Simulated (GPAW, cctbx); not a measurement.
# Bonding in H6OsPb2 as X-rays see it

Aim: compute the bonding part of the density of H6OsPb2, find which reflections carry it, and see how it biases an ordinary refinement.

The start was made by putting kin elements into a known structure type; the compound need not exist, or be stable, in this form. All numbers below are calculated.

### 1. Find the equilibrium geometry

The density hangs on the geometry, so cell and atoms are relaxed first, with the symmetry held. The cutoff is set higher than for the density because stress converges slowly with plane waves.

Settings: GPAW 26.7.0, PBE, 670 eV, 5×5×5 k-points, Fermi–Dirac width 0.1 eV, BFGS to 0.03 eV/Å.

```text
cell
1.0
     0.000000000    3.517500000    3.517500000
     3.517500000    0.000000000    3.517500000
     3.517500000    3.517500000    0.000000000
Pb Os H
2 1 6
Direct
0.250000000 0.250000000 0.250000000
0.750000000 0.750000000 0.750000000
0.000000000 0.000000000 0.000000000
0.235000000 0.765000000 0.765000000
0.765000000 0.235000000 0.765000000
0.235000000 0.235000000 0.765000000
0.765000000 0.235000000 0.235000000
0.235000000 0.765000000 0.235000000
0.765000000 0.765000000 0.235000000
```

```console
$ OMP_NUM_THREADS=1 mpirun -n 4 gpaw python run.py > gpaw.log
```

```text
BFGS:    0      -36.449148        1.553990
BFGS:    1      -36.635932        1.393979
BFGS:    2      -37.058389        0.790641
BFGS:    3      -37.121849        0.630325
...
BFGS:    7      -37.753899        0.471198
BFGS:    8      -37.803913        0.066709
BFGS:    9      -37.806664        0.029439
cell  5.3836 5.3836 5.3836  60.00 60.00 60.00
volume 110.335 A^3, largest force 0.019 eV/A, largest stress 0.38 GPa
```

The cell moved far, while the k-mesh and basis were chosen for the start, so the final shape may be somewhat biased.

After 9 steps the volume has changed by +26.8 % and the energy by -1.358 eV; the largest stress left is 0.38 GPa. It took 80 s on 4 cores of Arm Neoverse V2 (shared host), peak memory 1 GiB.

Relaxed structure: Fm-3m (no. 225), a = 7.6136 Å, b = 7.6136 Å, c = 7.6136 Å, α = 90.00°, β = 90.00°, γ = 90.00°.

```
atom  mult.       x    y    z
 Pb1      8     1/4  3/4  3/4
 Os1      4       0    0    0
  H1     24  0.7723    0    0
```

### 2. The all-electron density

X-rays see the whole electron density, so the PAW density is rebuilt with its core regions. Subtracting spherical free atoms from the same code cancels the cores and leaves the deformation density Δρ, the part due to bonding.

Settings: PBE, 550 eV, 5×5×5 k-points, Fermi–Dirac width 0.1 eV; primitive cell of 9 atoms.

```console
$ OMP_NUM_THREADS=1 mpirun -n 4 gpaw python run.py > gpaw.log
```

```text
|iter:   1|       0s |  -40.723342 | +0.20 |       |
|iter:   2|       0s |  -40.090671 | -1.48 | -1.02 |
|iter:   3|       1s |  -37.849144 | -1.11 | -1.07 |
...
|iter:   8|       4s |  -37.784930c| -5.55 | -3.66 |
|iter:   9|       5s |  -37.784930c| -6.38 | -4.11c|
|iter:  10|       5s |  -37.784930c| -7.43c| -4.79c|
```

```text
grid (60, 60, 60)  electrons 246.000  moved by bonding 1.551 e
deformation density beyond 0.5 A of the nuclei: max 0.271, min -0.497 e/A^3
atom        x       y       z   Voronoi charge  moment
Pb1    0.2500  0.2500  0.2500      0.286       0.00
Pb2    0.7500  0.7500  0.7500      0.286       0.00
Os3    0.0000  0.0000  0.0000      0.068       0.00
H 4    0.2277  0.7723  0.7723     -0.106       0.00
H 5    0.7723  0.2277  0.7723     -0.106       0.00
H 6    0.2277  0.2277  0.7723     -0.106       0.00
H 7    0.7723  0.2277  0.2277     -0.106       0.00
H 8    0.2277  0.7723  0.2277     -0.106       0.00
H 9    0.7723  0.7723  0.2277     -0.106       0.00
mean inner potential of superposed free atoms 18.197 V
total magnetic moment 0.000 muB
```

Deformation density in a plane through the shortest contact of the Os atom at the origin, in 0.01 e/Å³ (clipped at ±99); x from -1.6 to 3.3 Å, y from 2.4 down to -2.4 Å:

```text
 -2  -2  -1  -1   0   0   0  -1  -2  -2  -2  -2  -1   1   4  11
 -2  -2   0   3   .   .   6   2  -1  -2  -2  -2  -2   0   2   9
 -2  -1   2   7   .   .   .   5   1  -1  -2  -2  -2  -1   0   1
  0   1   2   5  11  15   9   4   1   0   0  -1  -2  -2  -1  -1
  3   3   1  -1 -11 -25  -6   0   2   3   3   1  -1  -1  -1  -1
  .  11  -1  -2   1   .   8  -5   2  13   .   5   0  -1  -1  -1
  .  21  -9 -47   .   .   . -37   0   .   .   .   1  -1  -1  -1
  .  11  -2  -2   1   .   7  -4   2  13   .   5   0  -1  -1  -1
  3   3   1  -1 -12 -25  -6   0   2   3   3   1  -1  -1  -1  -1
  0   1   2   5  11  15   9   4   1   0   0  -1  -2  -2  -1  -1
 -2  -1   2   7   .   .   .   5   1  -1  -2  -2  -2  -1   0   1
 -2  -2   0   3   .   .   6   2  -1  -2  -2  -2  -2   0   2   9
 -2  -2  -1  -1   0   0   0  -1  -2  -2  -2  -2  -1   1   4  11
```

Atoms in or within 0.15 Å of the plane: Os (0.0, 0.0), H (1.7, 0.0), H (0.0, 1.7), H (0.0, -1.7) Å. Dots mark points within about 0.45 Å of a nucleus; large values next to them are atomic features.

H gains most (-0.11 e) and Pb loses most (+0.29 e), which isn't the order of electronegativity: valence and coordination count too, and Voronoi cells cut space at the midplane whatever the atoms' sizes. Such charges fall far short of formal ones, since overlapping free atoms already put density on their neighbours. Along the shortest contact from the Os atom at the map's origin, Os–H at 1.73 Å, Δρ is -0.17 e/Å³ at the midpoint; the highest value on the line, +0.17, lies at the edge of the range, 0.5 Å from H, and is an atomic rather than a bond feature: density leaves the middle of this contact. At the midpoints of other shortest contacts it is +0.01 (H–H, 2.45 Å), -0.02 (Pb–H, 2.70 Å) and +0.01 (Pb–Os, 3.30 Å) e/Å³. Point values carry grid noise of about 0.01 e/Å³. The run needed 10 iterations, 11 s.

### 3. From the density to structure factors

The Fourier components of Δρ, added to those of the free atoms, give the static X-ray structure factors; the Mott–Bethe relation turns them into the Fourier components V of the potential that fast electrons feel.

```text
static structure factors of the conventional cell: F in electrons, V (Mott-Bethe) in volts
   h  k  l      d  |F| table  |F| free   |F| DFT   change   |V| free  |V| DFT  change %
   1  1  1  4.3957   286.230   285.843   287.576    1.733     4.316    3.968     -8.1
   0  2  0  3.8068   316.754   317.176   315.119   -2.057     3.990    4.300      7.8
   0  2  2  2.6918   822.386   822.954   821.820   -1.134     9.758    9.843      0.9
   1  3  1  2.2956   251.054   250.970   250.023   -0.947     2.846    2.898      1.8
   2  2  2  2.1979   301.125   298.256   301.882    3.627     3.853    3.671     -4.7
   0  4  0  1.9034   764.167   760.938   762.784    1.846     8.347    8.278     -0.8
   1  3  3  1.7467   230.053   230.227   229.267   -0.960     2.166    2.197      1.4
   0  4  2  1.7025   265.039   266.173   266.196    0.024     2.370    2.369     -0.0
   2  4  2  1.5541   700.820   701.167   700.855   -0.312     6.277    6.285      0.1
   3  3  3  1.4652   214.622   215.148   214.400   -0.748     1.763    1.780      0.9
   1  5  1  1.4652   219.107   218.078   218.680    0.603     2.081    2.067     -0.6
   0  4  4  1.3459   667.563   665.464   666.482    1.018     5.947    5.927     -0.3
   1  5  3  1.2869   205.770   205.364   205.768    0.404     1.748    1.741     -0.4
   2  4  4  1.2689   236.694   237.094   236.773   -0.321     1.823    1.829      0.3
```

The largest X-ray change is +3.63 e on 222, 1.2 % of |F|. For electrons V goes as (Z − F)/g², so a change of F counts against Z − F, which is small at low angle and wherever the atoms' terms cancel: |V| of 111 moves by -8.1 % (4.32 to 3.97 V) against +0.6 % in |F|. The tabulated Hartree–Fock atoms differ from the free DFT atoms by up to 3.23 e, so the choice of reference atom matters too.

### 4. Convergence

Cutoff and k-mesh: one is changed at a time, to find what the result needs.

| run | ΔF 222 (e) | ΔF 020 (e) | ΔF 040 (e) | q(H) (e) | moved (e) | time |
| --- | --- | --- | --- | --- | --- | --- |
| 550 eV 5×5×5 | +3.627 | -2.057 | +1.846 | -0.106 | 1.551 | 11 s |
| 250 eV 5×5×5 | +3.488 | -2.027 | +1.709 | -0.108 | 1.552 | 5.8 s |
| 350 eV 5×5×5 | +3.570 | -2.055 | +1.798 | -0.106 | 1.497 | 7.7 s |
| 750 eV 5×5×5 | +3.627 | -2.058 | +1.846 | -0.106 | 1.537 | 16 s |
| 550 eV 2×2×2 | +3.633 | -1.989 | +1.883 | -0.107 | 1.554 | 7.4 s |
| 550 eV 3×3×3 | +3.606 | -2.067 | +1.828 | -0.106 | 1.547 | 8.8 s |

Within 0.07 e of the base on all three: 550 eV 2×2×2, 350 eV 5×5×5, 550 eV 3×3×3 and 750 eV 5×5×5. The largest error, 0.139 e, comes with 250 eV 5×5×5. Times are from shared hosts.

### 5. What a spherical-atom refinement makes of it

Routine crystallography fits spherical atoms. To see the bias, intensities are simulated from tabulated atoms plus the DFT change ΔF, so that bonding alone can misfit (7238 reflections of the full sphere, merged to the counts below, to 0.4 Å, 0.5 % proportional noise plus counting noise, assumed isotropic U as listed, Δρ smeared by the mean U) and refined with cctbx over different ranges.

```
                    range  data      R1  GooF  U Pb1 (true 0.0056)  U Os1 (true 0.0057)  U H1 (true 0.025)  largest shift (Å)  Δρ max, min (e/Å³)
                 all data   227  0.0021  1.16               0.0056               0.0057             0.0101             0.0470         0.38, -0.40
 low resolution, d > 0.84    35  0.0017  1.47               0.0056               0.0057             0.0020             0.0617         0.11, -0.09
     high order, d < 0.75   181  0.0022  1.04               0.0056               0.0057             0.0102             0.1702         0.24, -0.32
occupancies free, d > 0.7    55  0.0012  1.02               0.0056               0.0057             0.0305             0.0449         0.10, -0.28
```

With all data GooF is 1.16, diluted by the many high-angle data; the misfit shows at low resolution; the top residual peak lies 0.30 Å from H and 2.03 Å from Os, on the atom. U of H1 is off by -92 % at low resolution and by -59 % from high-order data, where mostly the cores scatter (GooF 1.04). H1 is displaced by 0.062 Å at low resolution. With Pb1 held at 1 and the scale free, the other occupancies refine to Os1 0.999(0.001) and H1 1.385(0.067), on sites that are all full: they absorb part of the misfit, and only ratios to the fixed site mean anything.

### 6. Answer

Bonding moves 1.55 e in the primitive cell of H6OsPb2 and changes the structure factors of the conventional cell in the table above by at most 3.63 e (222, 1.2 %). The shortest bond, Os–H, has Δρ = -0.17 e/Å³ at its midpoint, a depletion. Within 0.07 e of the base on all three: 550 eV 2×2×2, 350 eV 5×5×5, 550 eV 3×3×3 and 750 eV 5×5×5. The largest error, 0.139 e, comes with 250 eV 5×5×5. With all data GooF is 1.16, diluted by the many high-angle data. Limits: static density, frozen cores, no spin–orbit coupling.

[Outputs are excerpts: Python notices, other lines and further rows are left out; steps that failed or that the build refused (PBEsol, TPSS) are not shown.]

[Logs are printed without paths, hosts, clocks, repeated set-up lines and the standing remarks that a program may print on its own settings, such as how far it seeks lower states.]
